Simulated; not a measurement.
# Amorphous SiCO: valence band and core levels, part 3 of 6

Aim: make a small model of amorphous SiCO and see how disorder spreads its core levels and valence spectrum.

DFT, PBEsol, plane-wave PAW, default files, scalar-relativistic.

So far. Step 3 (Dynamics at 1925 K): Beyond half the shortest lattice vector, 3.8 Å, g(r) counts periodic images.

### 4. Dynamics at 300 K

A short run with the thermostat set to 300 K, starting from rest and too brief to equilibrate, lets it settle further; the cutoff and mesh are cut down, since only a plausible structure is wanted.

Contents of input.yaml:

```yaml
crystal:
  lattice:
    - [7.5090830355, 0.0, 0.0]
    - [0.0, 7.5090830355, 0.0]
    - [0.0, 0.0, 7.5090830355]
  atoms:
    - { symbol: Si, position: [1.0362044765, 0.8616906105, 1.0721517221] }
    - { symbol: Si, position: [0.2733481819, 0.6006433454, 0.2804441818] }
    - { symbol: Si, position: [1.017641876, 0.2126290163, 0.7885590687] }
    - { symbol: Si, position: [0.579828553, 1.1159052832, 0.2942425665] }
    - { symbol: Si, position: [0.3424928776, 1.0094879469, 0.742751842] }
    - { symbol: Si, position: [0.4632608047, 0.7857901405, 0.4234136279] }
    - { symbol: Si, position: [0.7019624423, 0.4612926793, 0.3216277206] }
    - { symbol: Si, position: [0.2425164371, 0.3732449393, 0.935017703] }
    - { symbol: Si, position: [0.0628945132, 1.0208318532, 0.561558338] }
    - { symbol: Si, position: [0.8746581671, 0.1475701429, 0.1052625747] }
    - { symbol: O, position: [0.434710812, 0.9529475155, 0.2791323834] }
    - { symbol: O, position: [0.3750072194, 0.4490614279, 0.7845428526] }
    - { symbol: O, position: [0.0395590056, 0.4118068213, 0.8668424648] }
    - { symbol: O, position: [0.8234656438, 0.1870973688, -0.0927398602] }
    - { symbol: O, position: [1.0958227347, 0.6888520962, 0.2008880242] }
    - { symbol: O, position: [0.5791871947, 0.1504858829, 0.504328179] }
    - { symbol: O, position: [0.6397498325, 0.6554469428, 0.3364379137] }
    - { symbol: O, position: [0.7497482489, 0.0139888596, 0.2336390378] }
    - { symbol: O, position: [0.1917190215, 0.4000804827, 0.440722497] }
    - { symbol: O, position: [0.3581351345, 0.7487973153, 0.8151381673] }
    - { symbol: C, position: [0.8984892796, 0.3290119034, 0.2783824528] }
    - { symbol: C, position: [0.3966952665, 0.4318589385, 0.1451233708] }
    - { symbol: C, position: [0.4170375957, 0.6287198987, 0.707517019] }
    - { symbol: C, position: [0.1899428697, 1.1286856505, 0.9463096852] }
    - { symbol: C, position: [0.1224010695, 1.0703722557, 0.1200849379] }
    - { symbol: C, position: [1.0532954818, 0.2890642617, 0.368830459] }
    - { symbol: C, position: [0.8725669863, 0.9245988899, 0.6786840134] }
    - { symbol: C, position: [0.5412640529, 0.9640939425, 0.6030328771] }
    - { symbol: C, position: [0.7082463632, 0.9163545719, 0.6692922816] }
    - { symbol: C, position: [0.5238470538, 0.3292112291, 0.2176084132] }
kpoints:
  mp_grid: { grid: [1, 1, 1] }
scf:
  occupations: { method: fermi_dirac, width: 0.1 }
  n_extra_bands: 21
hamiltonian:
  xc: pbesol
  pseudopotentials: { kind: paw }
output:
  forces: true
basis:
  ecutwfc: 320
md:
  timestep: 1.5
  n_steps: 80
  ensemble: nvt_langevin
  temperature: 300
  seed: 0
```

On the command line:

```console
dft run input.yaml --threads 8 --pin off --max-ram 40960MiB --backend cuda --events-out ev --progress --plain --runs-dir out
```

Numbers of over 12 decimals in the logs are rounded to 6 here.

The program printed:

```text
[...]
Crystal: 30 atoms, lattice volume = 423.410 Å³
Basis set: ecut = 320 eV, 5449 PW (Γ), exchange–correlation on 90×90×90 points (8 copies of the dense FFT grid, shifted against one another)
Bands: 91, of which v1, the nominal top of the filled ones, is band 70 counted from 1 (69 counted from 0)
Symmetry: 1 space group operations
k-points: 1
[...]
SCF iter   1: F=—  HF=-14271.574581 eV  |F-HF|=—  |Δ(HF+E_count)|=         —  Δρ=1.90e-2  dr2=1.62e0  ethr=1.77e-3  ⟨swp⟩=9.0  Hψ=486  notcnv=0  defer=3
[...]
SCF iter   2: F=—  HF=-14271.251545 eV  |F-HF|=—  |Δ(HF+E_count)|=   3.23e-1  Δρ=7.26e-3  dr2=1.82e-1  ethr=1.16e-3  ⟨swp⟩=4.0  Hψ=198  notcnv=0  defer=3
[...]
SCF 1 converged in 11 iterations: F = -14271.227295 eV  dr2 = 8.64e-9
[...]
md step     0: t =     0.00 fs  T =     0.0 K  F+E_penalty+E_count = -14271.22729549 eV  E_kin = 0.000000 eV  (11 SCF iters)
[...]
md step     2: t =     3.00 fs  T =   143.7 K  F+E_penalty+E_count = -14271.74444609 eV  E_kin = 0.557251 eV  (9 SCF iters)
[...]
md step     4: t =     6.00 fs  T =   405.5 K  F+E_penalty+E_count = -14272.83814686 eV  E_kin = 1.572476 eV  (10 SCF iters)
[... from here on, the SCF cycles and remarks between the steps are left out ...]
md step     6: t =     9.00 fs  T =   670.4 K  F+E_penalty+E_count = -14273.81844230 eV  E_kin = 2.599718 eV  (7 SCF iters)
md step     8: t =    12.00 fs  T =   748.6 K  F+E_penalty+E_count = -14274.18027711 eV  E_kin = 2.903033 eV  (8 SCF iters)
md step    10: t =    15.00 fs  T =   713.9 K  F+E_penalty+E_count = -14274.02688075 eV  E_kin = 2.768278 eV  (10 SCF iters)
md step    12: t =    18.00 fs  T =   720.8 K  F+E_penalty+E_count = -14274.14708648 eV  E_kin = 2.795187 eV  (7 SCF iters)
md step    14: t =    21.00 fs  T =   800.7 K  F+E_penalty+E_count = -14274.62575665 eV  E_kin = 3.104909 eV  (7 SCF iters)
md step    16: t =    24.00 fs  T =   897.4 K  F+E_penalty+E_count = -14275.05150657 eV  E_kin = 3.479949 eV  (6 SCF iters)
md step    18: t =    27.00 fs  T =   958.9 K  F+E_penalty+E_count = -14275.22413742 eV  E_kin = 3.718327 eV  (7 SCF iters)
md step    20: t =    30.00 fs  T =   895.6 K  F+E_penalty+E_count = -14275.02064767 eV  E_kin = 3.472851 eV  (10 SCF iters)
md step    22: t =    33.00 fs  T =   783.6 K  F+E_penalty+E_count = -14274.65236541 eV  E_kin = 3.038753 eV  (7 SCF iters)
md step    24: t =    36.00 fs  T =   716.3 K  F+E_penalty+E_count = -14274.56694617 eV  E_kin = 2.777717 eV  (7 SCF iters)
md step    26: t =    39.00 fs  T =   773.5 K  F+E_penalty+E_count = -14274.87314192 eV  E_kin = 2.999642 eV  (6 SCF iters)
md step    28: t =    42.00 fs  T =   793.1 K  F+E_penalty+E_count = -14275.04038665 eV  E_kin = 3.075649 eV  (7 SCF iters)
md step    30: t =    45.00 fs  T =   791.3 K  F+E_penalty+E_count = -14275.18428546 eV  E_kin = 3.068393 eV  (10 SCF iters)
md step    32: t =    48.00 fs  T =   808.0 K  F+E_penalty+E_count = -14275.33393510 eV  E_kin = 3.133429 eV  (7 SCF iters)
md step    34: t =    51.00 fs  T =   730.7 K  F+E_penalty+E_count = -14275.17596024 eV  E_kin = 2.833654 eV  (8 SCF iters)
md step    35: t =    52.50 fs  T =   694.2 K  F+E_penalty+E_count = -14275.08788762 eV  E_kin = 2.691894 eV  (8 SCF iters)
md step    36: t =    54.00 fs  T =   702.4 K  F+E_penalty+E_count = -14275.07441012 eV  E_kin = 2.723767 eV  (8 SCF iters)
md step    37: t =    55.50 fs  T =   690.8 K  F+E_penalty+E_count = -14275.17078791 eV  E_kin = 2.678923 eV  (8 SCF iters)
md step    38: t =    57.00 fs  T =   753.2 K  F+E_penalty+E_count = -14275.35097970 eV  E_kin = 2.920847 eV  (8 SCF iters)
md step    39: t =    58.50 fs  T =   795.6 K  F+E_penalty+E_count = -14275.55562835 eV  E_kin = 3.085160 eV  (8 SCF iters)
md step    40: t =    60.00 fs  T =   847.6 K  F+E_penalty+E_count = -14275.74799000 eV  E_kin = 3.286741 eV  (11 SCF iters)
md step    41: t =    61.50 fs  T =   898.9 K  F+E_penalty+E_count = -14275.91086011 eV  E_kin = 3.485941 eV  (8 SCF iters)
md step    42: t =    63.00 fs  T =   917.3 K  F+E_penalty+E_count = -14276.02527329 eV  E_kin = 3.557233 eV  (8 SCF iters)
md step    43: t =    64.50 fs  T =   906.3 K  F+E_penalty+E_count = -14276.06633459 eV  E_kin = 3.514610 eV  (8 SCF iters)
md step    44: t =    66.00 fs  T =   826.5 K  F+E_penalty+E_count = -14276.01388799 eV  E_kin = 3.204867 eV  (8 SCF iters)
md step    45: t =    67.50 fs  T =   747.2 K  F+E_penalty+E_count = -14275.90407067 eV  E_kin = 2.897639 eV  (8 SCF iters)
md step    46: t =    69.00 fs  T =   684.1 K  F+E_penalty+E_count = -14275.81144659 eV  E_kin = 2.652744 eV  (8 SCF iters)
md step    47: t =    70.50 fs  T =   662.6 K  F+E_penalty+E_count = -14275.80137548 eV  E_kin = 2.569444 eV  (8 SCF iters)
md step    48: t =    72.00 fs  T =   683.0 K  F+E_penalty+E_count = -14275.89664845 eV  E_kin = 2.648525 eV  (8 SCF iters)
md step    49: t =    73.50 fs  T =   719.7 K  F+E_penalty+E_count = -14276.06277057 eV  E_kin = 2.791012 eV  (8 SCF iters)
md step    50: t =    75.00 fs  T =   748.8 K  F+E_penalty+E_count = -14276.24671876 eV  E_kin = 2.903854 eV  (11 SCF iters)
md step    51: t =    76.50 fs  T =   758.9 K  F+E_penalty+E_count = -14276.38159400 eV  E_kin = 2.942829 eV  (9 SCF iters)
md step    52: t =    78.00 fs  T =   769.5 K  F+E_penalty+E_count = -14276.39592977 eV  E_kin = 2.983878 eV  (9 SCF iters)
[...]
SCF iter   1: F=—  HF=-14276.302348 eV  |F-HF|=—  |Δ(HF+E_count)|=         —  Δρ=5.23e-4  dr2=1.06e-3  ethr=5.34e-6  ⟨swp⟩=3.0  Hψ=230  notcnv=0  defer=7
[...]
SCF iter   2: F=—  HF=-14276.302186 eV  |F-HF|=—  |Δ(HF+E_count)|=   1.63e-4  Δρ=2.91e-4  dr2=5.61e-4  ethr=7.58e-7  ⟨swp⟩=2.0  Hψ=166  notcnv=0  defer=7
[...]
SCF iter   5: F=—  HF=-14276.301960 eV  |F-HF|=—  |Δ(HF+E_count)|=   4.03e-5  Δρ=1.95e-5  dr2=3.27e-6  ethr=7.94e-9  ⟨swp⟩=2.0  Hψ=142  notcnv=0  defer=7
[...]
SCF iter   7: F=—  HF=-14276.301959 eV  |F-HF|=—  |Δ(HF+E_count)|=   5.09e-8  Δρ=4.61e-6  dr2=1.17e-7  ethr=4.66e-10  ⟨swp⟩=3.0  Hψ=166  notcnv=0  defer=7
[...]
SCF iter   9: F=-14276.301959 eV  HF=-14276.301959 eV  |F-HF|=7.39e-9  |Δ(HF+E_count)|=   4.17e-9  Δρ=1.11e-6  dr2=9.88e-9  ethr=2.14e-11  ⟨swp⟩=4.0  Hψ=283  notcnv=0
SCF 54 converged in 9 iterations: F = -14276.301959 eV  dr2 = 9.88e-9
md step    53: t =    79.50 fs  T =   723.5 K  F+E_penalty+E_count = -14276.30195935 eV  E_kin = 2.805473 eV  (9 SCF iters)
[...]
```

Run time: 14 s. Hardware: 1 × NVIDIA GB200 with 8 threads of Arm Neoverse V2, shared host; peak memory 1 GiB.

The trajectory, sampled:

```
time (fs)  T (K)  potential (meV/atom)
      0.0      0                   0.0
      9.0    670                 -86.4
     15.0    714                 -93.3
     24.0    897                -127.5
     33.0    784                -114.2
     39.0    774                -121.5
     48.0    808                -136.9
     57.0    753                -137.5
     63.0    917                -159.9
     72.0    683                -155.6
     81.0    694                -166.0
     87.0    692                -175.2
     96.0    598                -170.5
    105.0    548                -172.0
    111.0    491                -173.2
    120.0    444                -169.0
```

Mean square displacement at the end: Si 0.18 Å², O 0.33 Å², C 0.17 Å².

Positions (Å) and forces (eV/Å) at 120.0 fs:

```xyz
30
Lattice="7.509 0.000 0.000 0.000 7.509 0.000 0.000 0.000 7.509" Properties=species:S:1:pos:R:3:forces:R:3 pbc="T T T"
Si    8.140    6.057    7.777    0.326    0.273    0.985
Si    2.059    4.372    2.239   -0.790    0.621    0.504
Si    7.712    2.000    5.927   -1.423    1.229    0.234
Si    4.044    8.155    1.882    0.065   -1.481   -0.939
Si    2.387    7.510    5.451   -0.185   -0.870    0.000
Si    3.626    5.582    3.398   -1.635    1.148    0.943
Si    5.126    3.162    2.521    2.492    1.430    1.276
Si    2.250    2.871    6.939   -1.421   -0.388   -2.056
Si    0.628    8.238    3.972    0.333    0.475   -0.207
Si    6.734    1.118    0.907   -1.417    0.541   -1.772
O     3.305    6.667    2.055    0.613    0.031   -0.236
O     3.260    3.621    5.690    0.009    0.002    0.316
O     0.897    3.581    6.312   -0.991   -1.359   -0.061
O     6.368    1.824   -0.628    0.823    0.161   -0.064
O     8.322    5.413    1.848    0.146   -0.490   -1.290
O     3.862    1.179    3.483   -0.073   -1.041    0.182
O     4.978    4.656    3.341    1.341   -1.821   -1.547
O     5.373    0.150    1.016    0.515    0.169    0.976
O     1.263    3.249    3.281    2.210    1.484   -0.159
O     2.725    5.832    6.158   -0.160   -1.140   -0.625
C     6.800    2.428    2.169   -0.219   -0.152    0.830
C     2.881    3.235    0.985   -1.105    1.885    1.273
C     3.136    4.846    5.318    0.658    2.658   -0.516
C     1.493    8.551    6.817    1.466   -0.810    0.766
C     0.842    7.892    0.518    1.211   -0.387   -0.355
C     8.147    2.245    2.769   -3.731   -1.669   -0.112
C     6.549    7.435    4.189   -1.620   -0.171    0.672
C     3.943    7.494    4.377    0.316    0.672    0.497
C     5.339    7.448    4.564    1.874   -0.719   -0.401
C     3.890    2.429    1.383    0.374   -0.284    0.888
```

From the last frames. Table of pair distribution g(r) by r; read off at these points:

```
r (Å)  Si–Si   Si–O   Si–C     O–O    O–C
 0.03      0      0      0       0      0
 0.23      0      0      0       0      0
 0.43      0      0      0       0      0
 0.62      0      0      0       0      0
 0.89      0      0      0       0      0
 1.08      0      0      0       0      0
 1.28      0      0      0       0   4.29
 1.48      0      0      0       0   2.35
 1.68      0   10.5  0.228       0      0
 1.87      0   1.46   7.31       0      0
 2.14      0      0  0.141       0      0
 2.33   1.18      0      0    1.41      0
 2.46   2.11      0      0    2.53  0.528
 2.53      0  0.200      0    1.80  0.801
 2.73  0.172  0.862   2.24   0.517   2.67
 2.92   2.70  0.525  0.300    1.20   1.27
 2.99   4.02  0.287   1.65    1.72   1.79
 3.12  0.790   1.78  0.658    1.05   1.05
 3.32   1.63  0.815  0.466    1.63   2.50
 3.38  0.784  0.840  0.616       0   1.96
 3.58      0   1.35  0.650   0.300   1.05
 3.78  0.898   1.30  0.674    2.78  0.539
 3.98   1.30   1.66  0.608   0.811  0.608
 4.17  0.663   1.22  0.773   0.884   1.62
 4.30   1.87   1.52  0.969  0.0692  0.934
 4.37  0.940   1.01   1.21       0   1.11
 4.50   1.71  0.949   1.58   0.570   1.23
 4.63   1.14  0.956   1.02   0.597  0.866
 4.83  0.440   1.07  0.852   0.989  0.797
 5.03  0.863   1.29  0.964    1.12  0.660
 5.22  0.705  0.540  0.822   0.940  0.752
```

Beyond half the shortest lattice vector, 3.8 Å, g(r) counts periodic images.

Numbers from this step:

* free energy: -14276.2987 eV
* energy at zero smearing: -14276.2384 eV
* smearing term TS: 0.1206 eV
* Fermi energy: 4.983 eV
* gap by band count: 0.4663 eV

(Continued in part 4 of 6.)

[Logs are printed without paths, hosts, clocks, repeated set-up lines and the standing remarks that a program may print on its own settings, such as how far it seeks lower states.]

[Hosts, paths, dates, database ids (printed as entryN), source tags and the programs' standing remarks are cut or masked in the printed files.]

[Maps of the electrostatic potential energy from the program leave out the sawtooth potential of an applied field or a dipole correction, so their vacuum need not be flat; work functions include it.]
